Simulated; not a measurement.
# What MgI2 (model cell, started as fluorite) distorts into, part 2 of 2

Wanted: the energy along a soft mode of MgI2 (model cell, started as fluorite) and the structure at the end.

DFT PBEsol, scalar-relativistic, plane waves, PAW.

So far, highest frequency on the path or at a solved wavevector (cm⁻¹): step 2 (response at finite wavevector) 200. Also lowest frequency on the path (cm⁻¹): step 2 -96.0.

The structure was built from a prototype and need not be the compound's stable phase.

**6. Relaxing from the distorted cell**

Starting from the lowest point found, all atoms and the cell are let go, so that strain and other modes of the same symmetry can join in.

The input, input.yaml:

```yaml
crystal:
  lattice:
    - [0.0, -3.7074529804, -3.7074529804]
    - [0.0, 3.7074529804, -3.7074529804]
    - [7.4149059608, 0.0, 0.0]
  atoms:
    - { symbol: Mg, position: [0.5, 0.5, 0.5] }
    - { symbol: Mg, position: [0.0, 0.0, 0.0] }
    - { symbol: I, position: [0.0059476214, 0.6142807909, 0.75] }
    - { symbol: I, position: [0.4940523786, -0.1142807909, 0.25] }
    - { symbol: I, position: [-0.0059476214, 0.3857192091, 0.25] }
    - { symbol: I, position: [0.5059476214, 0.1142807909, 0.75] }
kpoints:
  mp_grid: { grid: [6, 6, 4] }
hamiltonian:
  xc: pbesol
scf:
  occupations: { method: fixed }
output:
  forces: true
  stress: true
  eigenvalues: true
relax:
  adjacent_minimum: "off"
  f_tol: 0.002
  max_steps: 120
  cell: { stress_tol: 0.03 }
```

Command:

```console
dft run input.yaml --threads 4 --pin off --max-ram 7168MiB --backend cpu --events-out ev --progress --plain --runs-dir out
```

Numbers of over 12 decimals in the logs are rounded to 6 here.

Log:

```text
[...]
Crystal: 6 atoms, lattice volume = 203.839 Å³
Basis set: ecut = 420 eV, 4001 PW (Γ), exchange–correlation on 72×72×100 points (8 copies of the dense FFT grid, shifted against one another)
Bands: 53, of which v1, the nominal top of the filled ones, is band 44 counted from 1 (43 counted from 0)
Symmetry: 4 space group operations
[...]
k-points: 60 of 144
[...]
SCF iter   1: F=—  HF=-33557.622915 eV  |F-HF|=—  |Δ(HF+E_count)|=         —  Δρ=2.23e-3  dr2=8.83e-3  ethr=1.77e-3  ⟨swp⟩=5.1  Hψ=11344  notcnv=0  defer=408
[...]
SCF iter   7: F=-33557.620766 eV  HF=-33557.620766 eV  |F-HF|=1.59e-8  |Δ(HF+E_count)|=   3.97e-7  Δρ=1.79e-6  dr2=7.76e-9  ethr=1.14e-10  ⟨swp⟩=18.0  Hψ=19335  notcnv=0
SCF 1 converged in 7 iterations: F = -33557.620766 eV  dr2 = 7.76e-9
[...]
relax step   1: F+E_penalty+E_count = -33557.62076580 eV  Δ(F+E_penalty+E_count) = +0.000e0 eV  max|allowed force component| = 3.452e-1 eV/Å  Δτ_max = 0.0000 Å  P = +0.995 GPa  Ω = 203.839 Å³  (7 SCF iters, dr2 threshold 1.00e-7 eV, accepted)
Crystal: 6 atoms, lattice volume = 210.172 Å³
Basis set: ecut = 420 eV, 4085 PW (Γ), exchange–correlation on 72×72×100 points (8 copies of the dense FFT grid, shifted against one another)
[...]
iter 1 solved again at ethr=2.40e-5 eV; its pass at ethr=3.10e-3 eV (dr2=2.11e-2 eV) is discarded
[...]
SCF iter   6: F=-33557.996048 eV  HF=-33557.996048 eV  |F-HF|=1.57e-7  |Δ(HF+E_count)|=   2.51e-6  Δρ=8.36e-6  dr2=1.50e-7  ethr=6.82e-10  ⟨swp⟩=16.1  Hψ=18178  notcnv=0
SCF 2 converged in 6 iterations: F = -33557.996048 eV  dr2 = 1.50e-7
relax step   2: F+E_penalty+E_count = -33557.99604839 eV  Δ(F+E_penalty+E_count) = -3.753e-1 eV  max|allowed force component| = 1.158e-1 eV/Å  Δτ_max = 0.1179 Å  P = -0.466 GPa  Ω = 210.172 Å³  energy of the carried Pulay correction = -6.918e-4 eV  (6 SCF iters, dr2 threshold 6.00e-7 eV, accepted)
Crystal: 6 atoms, lattice volume = 211.326 Å³
Basis set: ecut = 420 eV, 4125 PW (Γ), exchange–correlation on 72×72×100 points (8 copies of the dense FFT grid, shifted against one another)
[...]
SCF iter   6: F=-33558.260625 eV  HF=-33558.260625 eV  |F-HF|=2.45e-8  |Δ(HF+E_count)|=   6.01e-7  Δρ=5.27e-6  dr2=8.00e-8  ethr=6.82e-10  ⟨swp⟩=15.7  Hψ=18534  notcnv=0
SCF 3 converged in 6 iterations: F = -33558.260625 eV  dr2 = 8.00e-8
relax step   3: F+E_penalty+E_count = -33558.26062468 eV  Δ(F+E_penalty+E_count) = -2.646e-1 eV  max|allowed force component| = 8.505e-2 eV/Å  Δτ_max = 0.1180 Å  P = -0.675 GPa  Ω = 211.326 Å³  energy of the carried Pulay correction = -8.156e-4 eV  (6 SCF iters, dr2 threshold 6.00e-7 eV, accepted)
[... from here on, the SCF cycles and remarks between the steps are left out ...]
relax step   4: F+E_penalty+E_count = -33558.57500195 eV  Δ(F+E_penalty+E_count) = -3.144e-1 eV  max|allowed force component| = 8.851e-2 eV/Å  Δτ_max = 0.0936 Å  P = -0.245 GPa  Ω = 206.100 Å³  energy of the carried Pulay correction = -2.494e-4 eV  (5 SCF iters, dr2 threshold 6.00e-7 eV, accepted)
relax step   5: F+E_penalty+E_count = -33558.83250835 eV  Δ(F+E_penalty+E_count) = -2.575e-1 eV  max|allowed force component| = 5.576e-2 eV/Å  Δτ_max = 0.0588 Å  P = -0.085 GPa  Ω = 201.793 Å³  energy of the carried Pulay correction = +2.281e-4 eV  (5 SCF iters, dr2 threshold 6.00e-7 eV, accepted)
relax step   6: F+E_penalty+E_count = -33558.97844543 eV  Δ(F+E_penalty+E_count) = -1.459e-1 eV  max|allowed force component| = 9.831e-2 eV/Å  Δτ_max = 0.0431 Å  P = +0.086 GPa  Ω = 198.272 Å³  energy of the carried Pulay correction = +6.261e-4 eV  (6 SCF iters, dr2 threshold 6.00e-7 eV, accepted)
relax step   7: F+E_penalty+E_count = -33558.94040697 eV  Δ(F+E_penalty+E_count) = +3.804e-2 eV  max|allowed force component| = 2.216e-1 eV/Å  Δτ_max = 0.0897 Å  P = -1.216 GPa  Ω = 200.684 Å³  energy of the carried Pulay correction = +3.527e-4 eV  (5 SCF iters, dr2 threshold 6.00e-7 eV, rejected (line search))
relax step   8: F+E_penalty+E_count = -33559.01695124 eV  Δ(F+E_penalty+E_count) = -3.851e-2 eV  max|allowed force component| = 2.501e-2 eV/Å  Δτ_max = 0.0852 Å  P = -0.179 GPa  Ω = 200.210 Å³  energy of the carried Pulay correction = +4.062e-4 eV  (9 SCF iters, accepted)
relax step   9: F+E_penalty+E_count = -33559.04143926 eV  Δ(F+E_penalty+E_count) = -2.449e-2 eV  max|allowed force component| = 4.658e-2 eV/Å  Δτ_max = 0.0714 Å  P = +0.316 GPa  Ω = 197.484 Å³  energy of the carried Pulay correction = +7.161e-4 eV  (5 SCF iters, dr2 threshold 6.00e-7 eV, accepted)
relax step  10: F+E_penalty+E_count = -33559.08576247 eV  Δ(F+E_penalty+E_count) = -4.432e-2 eV  max|allowed force component| = 5.955e-2 eV/Å  Δτ_max = 0.1466 Å  P = -0.464 GPa  Ω = 201.126 Å³  energy of the carried Pulay correction = +3.029e-4 eV  (6 SCF iters, dr2 threshold 4.08e-7 eV, accepted)
relax step  11: F+E_penalty+E_count = -33559.15455136 eV  Δ(F+E_penalty+E_count) = -6.879e-2 eV  max|allowed force component| = 5.353e-2 eV/Å  Δτ_max = 0.1952 Å  P = -0.459 GPa  Ω = 198.911 Å³  energy of the carried Pulay correction = +5.534e-4 eV  (6 SCF iters, dr2 threshold 6.00e-7 eV, accepted)
relax step  12: F+E_penalty+E_count = -33559.10767984 eV  Δ(F+E_penalty+E_count) = +4.687e-2 eV  max|allowed force component| = 1.272e-1 eV/Å  Δτ_max = 0.1540 Å  P = +0.548 GPa  Ω = 192.015 Å³  energy of the carried Pulay correction = +1.351e-3 eV  (6 SCF iters, dr2 threshold 6.00e-7 eV, rejected (line search))
relax step  13: F+E_penalty+E_count = -33559.15970491 eV  Δ(F+E_penalty+E_count) = -5.154e-3 eV  max|allowed force component| = 3.056e-2 eV/Å  Δτ_max = 0.0127 Å  P = +0.259 GPa  Ω = 195.187 Å³  energy of the carried Pulay correction = +9.806e-4 eV  (10 SCF iters, accepted)
relax step  14: F+E_penalty+E_count = -33559.16218008 eV  Δ(F+E_penalty+E_count) = -2.475e-3 eV  max|allowed force component| = 1.770e-2 eV/Å  Δτ_max = 0.0219 Å  P = +0.254 GPa  Ω = 194.812 Å³  energy of the carried Pulay correction = +1.024e-3 eV  (5 SCF iters, dr2 threshold 4.17e-7 eV, accepted)
relax step  15: F+E_penalty+E_count = -33559.16367842 eV  Δ(F+E_penalty+E_count) = -1.498e-3 eV  max|allowed force component| = 1.249e-2 eV/Å  Δτ_max = 0.0226 Å  P = -0.071 GPa  Ω = 196.377 Å³  energy of the carried Pulay correction = +8.432e-4 eV  (5 SCF iters, dr2 threshold 2.89e-7 eV, accepted)
relax step  16: F+E_penalty+E_count = -33559.16396289 eV  Δ(F+E_penalty+E_count) = -2.845e-4 eV  max|allowed force component| = 2.197e-3 eV/Å  Δτ_max = 0.0071 Å  P = +0.003 GPa  Ω = 195.976 Å³  energy of the carried Pulay correction = +8.894e-4 eV  (5 SCF iters, dr2 threshold 2.05e-8 eV, accepted)
relax step  17: F+E_penalty+E_count = -33559.16397166 eV  Δ(F+E_penalty+E_count) = -8.774e-6 eV  max|allowed force component| = 3.038e-4 eV/Å  Δτ_max = 0.0009 Å  P = -0.001 GPa  Ω = 195.980 Å³  energy of the carried Pulay correction = +8.890e-4 eV  (5 SCF iters, dr2 threshold 3.02e-10 eV, accepted)
relax step  18: F+E_penalty+E_count = -33559.21587798 eV  Δ(F+E_penalty+E_count) = -5.191e-2 eV  max|allowed force component| = 3.471e-4 eV/Å  Δτ_max = 0.0000 Å  P = +0.465 GPa  Ω = 195.980 Å³  stress off target by 1.29e0 GPa  SCF on the basis re-selected at this cell (its energy is not comparable with the rows above)  (8 SCF iters)
relax step  19: F+E_penalty+E_count = -33559.23882441 eV  Δ(F+E_penalty+E_count) = -2.295e-2 eV  max|allowed force component| = 7.507e-4 eV/Å  Δτ_max = 0.0090 Å  P = +0.227 GPa  Ω = 197.853 Å³  energy of the carried Pulay correction = -2.140e-4 eV  (5 SCF iters, dr2 threshold 6.00e-7 eV, accepted)
relax step  20: F+E_penalty+E_count = -33559.24617616 eV  Δ(F+E_penalty+E_count) = -7.352e-3 eV  max|allowed force component| = 7.916e-3 eV/Å  Δτ_max = 0.0164 Å  P = +0.022 GPa  Ω = 199.821 Å³  energy of the carried Pulay correction = -4.371e-4 eV  (5 SCF iters, dr2 threshold 6.00e-7 eV, accepted)
relax step  21: F+E_penalty+E_count = -33559.24628361 eV  Δ(F+E_penalty+E_count) = -1.075e-4 eV  max|allowed force component| = 3.495e-4 eV/Å  Δτ_max = 0.0044 Å  P = -0.009 GPa  Ω = 200.139 Å³  energy of the carried Pulay correction = -4.734e-4 eV  (5 SCF iters, dr2 threshold 9.61e-9 eV, accepted)
Basis set: ecut = 420 eV, 3887 PW (Γ), exchange–correlation on 60×90×96 points (8 copies of the dense FFT grid, shifted against one another)
[...]
SCF iter   7: F=-33559.246660 eV  HF=-33559.246660 eV  |F-HF|=0.00e0  |Δ(HF+E_count)|=  2.91e-10  Δρ=4.75e-8  dr2=5.11e-12  ethr=1.00e-12  ⟨swp⟩=20.0  Hψ=22915  notcnv=0
SCF 22 converged in 7 iterations: F = -33559.246660 eV  dr2 = 5.11e-12
relax step  22: F+E_penalty+E_count = -33559.24666037 eV  Δ(F+E_penalty+E_count) = -3.768e-4 eV  max|allowed force component| = 3.507e-4 eV/Å  Δτ_max = 0.0000 Å  P = -0.011 GPa  Ω = 200.139 Å³  stress off target by 1.72e-2 GPa  SCF on the basis re-selected at this cell (its energy is not comparable with the rows above)  (7 SCF iters)
[...]
SCF converged after 7 iterations
Free energy (F): -33559.246660 eV
[...]
Internal energy: -33559.246660 eV  (E = F + TS)
E sigma→0 (E₀):  -33559.246660 eV
Fermi energy:    5.293757 eV
[...]
--- Forces (eV/Å), atoms counted from 1 ---
  atom   1  Mg     0.00000000     0.00000000     0.00000000
  atom   2  Mg     0.00000000     0.00000000     0.00000000
  atom   3  I      0.00003671     0.00034071    -0.00035069
  atom   4  I      0.00003671    -0.00034071     0.00035069
  atom   5  I     -0.00003671    -0.00034071     0.00035069
  atom   6  I     -0.00003671     0.00034071    -0.00035069
  max |Σ_I F_I| component: 0.00e0 eV/Å
--- Stress (GPa, compression-positive) ---
       -0.005330       0.000000       0.000000
        0.000000      -0.013627      -0.003502
        0.000000      -0.003502      -0.013676
  P = ⅓ Tr σ = -0.0109 GPa (-0.109 kbar)
--- Band table (eV; the first three rows and the last of 60) ---
  k-point 0: bands = [... 40 lower, 4.7538, 5.0169, 5.2798, 5.2938, 7.8540, 9.0027, 9.7056, 10.1326, ... 5 higher]
  k-point 1: bands = [... 40 lower, 4.5966, 4.7294, 4.7966, 5.2050, 8.5093, 9.1922, 10.1929, 10.2841, ... 5 higher]
  k-point 2: bands = [... 40 lower, 4.7071, 4.7071, 4.9242, 4.9242, 9.4035, 9.4035, 10.2047, 10.2047, ... 5 higher]
  k-point 59: bands = [... 40 lower, 4.4997, 4.4997, 4.7249, 4.7249, 8.3590, 8.3590, 10.4454, 10.4454, ... 5 higher]
--- Relaxed structure (20 steps of the walk, 18 accepted, 2 SCFs on fresh bases) ---
  F+E_penalty+E_count = -33559.24666037 eV   max|allowed force component| = 3.507e-4 eV/Å   (the final SCF, on the basis selected at the relaxed cell)
  cell:  # Å, volume = 200.1394 Å³
    - [0.0, -2.976721, -2.976736]
    - [0.0, 4.714368, -4.714383]
    - [7.130814, 0.0, 0.0]
  atoms:
    - { symbol: Mg, position: [0.500000, 0.500000, 0.5] }
    - { symbol: Mg, position: [3.1193445296050605e-19, 0, -8.578197456413913e-19] }
    - { symbol: I, position: [-1.5074887882438048e-6, 0.738259, 0.658311] }
    - { symbol: I, position: [0.500002, -0.238259, 0.158311] }
    - { symbol: I, position: [1.5074887881882937e-6, 0.261741, 0.341689] }
    - { symbol: I, position: [0.499998, 0.238259, 0.841689] }
```

Wall time 2.2 min (4 threads of Intel Xeon Platinum 8488C (Sapphire Rapids), shared host); peak memory 0.94 GiB; 8.5 min of CPU time.

Step by step:

```
step  energy less that of the first step (eV)  largest force component (eV/Å)  pressure (GPa)  volume (Å³)
   1                                   0.0000                          0.3452            0.99       203.84
   2                                  -0.3753                          0.1158           -0.47       210.17
   3                                  -0.6399                          0.0851           -0.68       211.33
   4                                  -0.9542                          0.0885           -0.25       206.10
   5                                  -1.2117                          0.0558           -0.08       201.79
   6                                  -1.3577                          0.0983            0.09       198.27
   7                                  -1.3196                          0.2216           -1.22       200.68
   8                                  -1.3962                          0.0250           -0.18       200.21
   9                                  -1.4207                          0.0466            0.32       197.48
  10                                  -1.4650                          0.0595           -0.46       201.13
  11                                  -1.5338                          0.0535           -0.46       198.91
  12                                  -1.4869                          0.1272            0.55       192.02
  13                                  -1.5389                          0.0306            0.26       195.19
  14                                  -1.5414                          0.0177            0.25       194.81
  15                                  -1.5429                          0.0125           -0.07       196.38
  16                                  -1.5432                          0.0022            0.00       195.98
  17                                  -1.5432                          0.0003            0.00       195.98
 18*                                  -1.5951                          0.0003            0.46       195.98
  19                                  -1.6181                          0.0008            0.23       197.85
  20                                  -1.6254                          0.0079            0.02       199.82
  21                                  -1.6255                          0.0003           -0.01       200.14
 22*                                  -1.6259                          0.0004           -0.01       200.14
```

Relaxation steps marked * repeat the geometry before them on a plane-wave basis chosen anew for their cell, so energy and pressure can jump there. Relaxation steps 7, 12 were tried and not accepted.

The run keeps the 4 symmetry operations that it works with, so distortions that break them were not tested.

```
     cell as run  before  after   change
           a (Å)   5.243  4.210  -19.7 %
           b (Å)   5.243  6.667  +27.2 %
           c (Å)   7.415  7.131   -3.8 %
volume (Å³/atom)   33.97  33.36   -1.8 %
```

The atoms that moved most (Å, as changes of fractional coordinates times the final cell):

```
atom      dx      dy      dz  length
  I4  -0.654  -0.602   0.567   1.054
  I5   0.654  -0.602   0.567   1.054
  I3  -0.654   0.602  -0.567   1.054
  I6   0.654   0.602  -0.567   1.054
```

Final coordinates:

```cif
data_structure
_symmetry_space_group_name_H-M 'P 1'
_symmetry_Int_Tables_number 1
_cell_length_a 4.2097
_cell_length_b 6.6671
_cell_length_c 7.1308
_cell_angle_alpha 90.000
_cell_angle_beta 90.000
_cell_angle_gamma 90.000
_cell_volume 200.14
loop_
_atom_site_label
_atom_site_type_symbol
_atom_site_fract_x
_atom_site_fract_y
_atom_site_fract_z
_atom_site_occupancy
Mg1 Mg 0.50000 0.50000 0.50000 1
Mg2 Mg 0.00000 0.00000 0.00000 1
I3 I 0.00000 0.73826 0.65831 1
I4 I 0.50000 0.76174 0.15831 1
I5 I 0.00000 0.26174 0.34169 1
I6 I 0.50000 0.23826 0.84169 1
```

Numbers from this step:

* pressure: -0.01088 GPa
* gap on the k-mesh: 2.560 eV
* volume per atom: 33.36 Å³

The distorted start has space group P2_1/c; the relaxation ends in Pnnm.

**7. The new phase in its own primitive cell**

The relaxed structure is symmetrised, reduced to its primitive cell and relaxed tightly, as its phonons need.

The input, input.yaml:

```yaml
crystal:
  lattice:
    - [6.6671332099, 0.0, 0.0]
    - [0.0, 7.1308142231, 0.0]
    - [0.0, 0.0, 4.2097299924]
  atoms:
    - { symbol: Mg, position: [0.5, 0.5, 0.5] }
    - { symbol: Mg, position: [0.0, 0.0, 0.0] }
    - { symbol: I, position: [0.7382589077, 0.6583109097, 0.0] }
    - { symbol: I, position: [0.7617410923, 0.1583109097, 0.5] }
    - { symbol: I, position: [0.2617410923, 0.3416890903, 0.0] }
    - { symbol: I, position: [0.2382589077, 0.8416890903, 0.5] }
kpoints:
  mp_grid: { grid: [4, 4, 6] }
hamiltonian:
  xc: pbesol
scf:
  occupations: { method: fixed }
output:
  forces: true
  stress: true
  eigenvalues: true
relax:
  adjacent_minimum: "off"
  f_tol: 0.001
  max_steps: 60
  cell: { stress_tol: 0.01 }
```

Log:

```text
[...]
Crystal: 6 atoms, lattice volume = 200.139 Å³
Basis set: ecut = 420 eV, 3887 PW (Γ), exchange–correlation on 90×96×60 points (8 copies of the dense FFT grid, shifted against one another)
Bands: 53, of which v1, the nominal top of the filled ones, is band 44 counted from 1 (43 counted from 0)
Symmetry: 8 space group operations
[...]
k-points: 36 of 96
[...]
cell:  # Å, volume = 200.0448 Å³
    - [6.665957, 0.0, 0.0]
    - [0.0, 7.131140, 0.0]
    - [0.0, 0.0, 4.208291]
  atoms:
    - { symbol: Mg, position: [0.5, 0.5, 0.5] }
    - { symbol: Mg, position: [0, 0, 0.0] }
    - { symbol: I, position: [0.738393, 0.658287, 0.0] }
    - { symbol: I, position: [0.761607, 0.158287, 0.5] }
    - { symbol: I, position: [0.261607, 0.341713, 0.0] }
    - { symbol: I, position: [0.238393, 0.841713, 0.5] }
[key lines of the parts left out:]
SCF converged after 5 iterations
Free energy (F): -33559.246642 eV
Fermi energy:    5.299843 eV
P = ⅓ Tr σ = -0.0009 GPa (-0.009 kbar)
```

Run time: 11 s. Hardware: 4 threads; peak memory 0.77 GiB; 42 s of CPU time.

Little changed from the start: no atom moved by 0.005 Å and no cell edge by 0.1 %.

Numbers from this step:

* pressure: -8.61e-4 GPa
* gap on the k-mesh: 2.562 eV
* volume per atom: 33.34 Å³
* direct gap on mesh: 2.562 eV

The largest force component left is 0.65 meV/Å and the pressure is -0.001 GPa, within the tolerances set. The cell now holds 33.34 Å³/atom.

**8. The phases reached**

The phases reached along the modes that were followed are set side by side.

Energies are those of the first relaxation, on the mesh of the frozen mode; space group, volume and gap are those of the last relaxation. Phases, by row:

```
               mode frozen in  space group  energy from parent (meV/atom)  volume (Å³/atom)  gap on mesh (eV)  lowest zone-centre optical mode (cm⁻¹)  largest shift (Å)
                       parent        Fm-3m                              0             33.97              0.64                                       –                  –
q = (0, -0.5, -0.5), 96i cm⁻¹     P4_2/nmc                         -326.6             40.31             3.179                                       –               1.56
q = (0, -0.5, -0.5), 62i cm⁻¹         Pnnm                         -349.1             33.34             2.563                                       –               1.72
q = (0, -0.5, -0.5), 62i cm⁻¹         Cmce                         -123.9             36.36             1.268                                       –              0.855
q = (0, -0.5, -0.5), 62i cm⁻¹         Pnnm                         -349.1             33.34             2.562                                       –              1.718
```

**9. What came out**

| Quantity | Value |
| --- | --- |
| unstable mode of the parent | q = (0, -0.5, -0.5), 62i cm⁻¹ |
| depth at the lowest point sampled | 78.1 meV/atom |
| largest atomic shift at that point | 0.6 Å |
| space group reached (within 0.01 Å) | Pnnm |
| energy gained over the parent (first relaxation, on the mesh of the frozen mode) | 349 meV/atom |
| volume per atom, phase reached | 33.3 Å³ |
| gap on the k-mesh, phase reached | 2.56 eV |

**Reading.** Along this mode the structure falls into Pnnm, 349 meV/atom below the parent. At the parent's cell the well is 78.13 meV/atom deep on the steps tried, with its lowest point at a shift of 0.6 Å. That is the last step tried, so the steps alone don't bracket the bottom of the well. Relaxing atoms and cell changes the gain by +270.98 meV/atom against the lowest step (energies at zero smearing). Most of the total comes from this relaxation. The modes of the phase reached were not computed on this path. Of the 4 patterns followed to their end from this parent, this one reaches the lowest energy. Each path keeps the symmetry of its pattern, so a lower phase may lie along a pattern not tried. The program warns that the interpolation holds no quadrupole term, so branches close to Γ can be off in this crystal. Spin-orbit coupling is left out, which can matter for the heavy elements here. The starting cell was built on a prototype and not taken from a measurement, so the phase need not exist.

[Logs are printed without paths, hosts, clocks, repeated set-up lines and the standing remarks that a program may print on its own settings, such as how far it seeks lower states.]

[Hosts, paths, dates, database ids (printed as entryN), source tags and the programs' standing remarks are cut or masked in the printed files.]
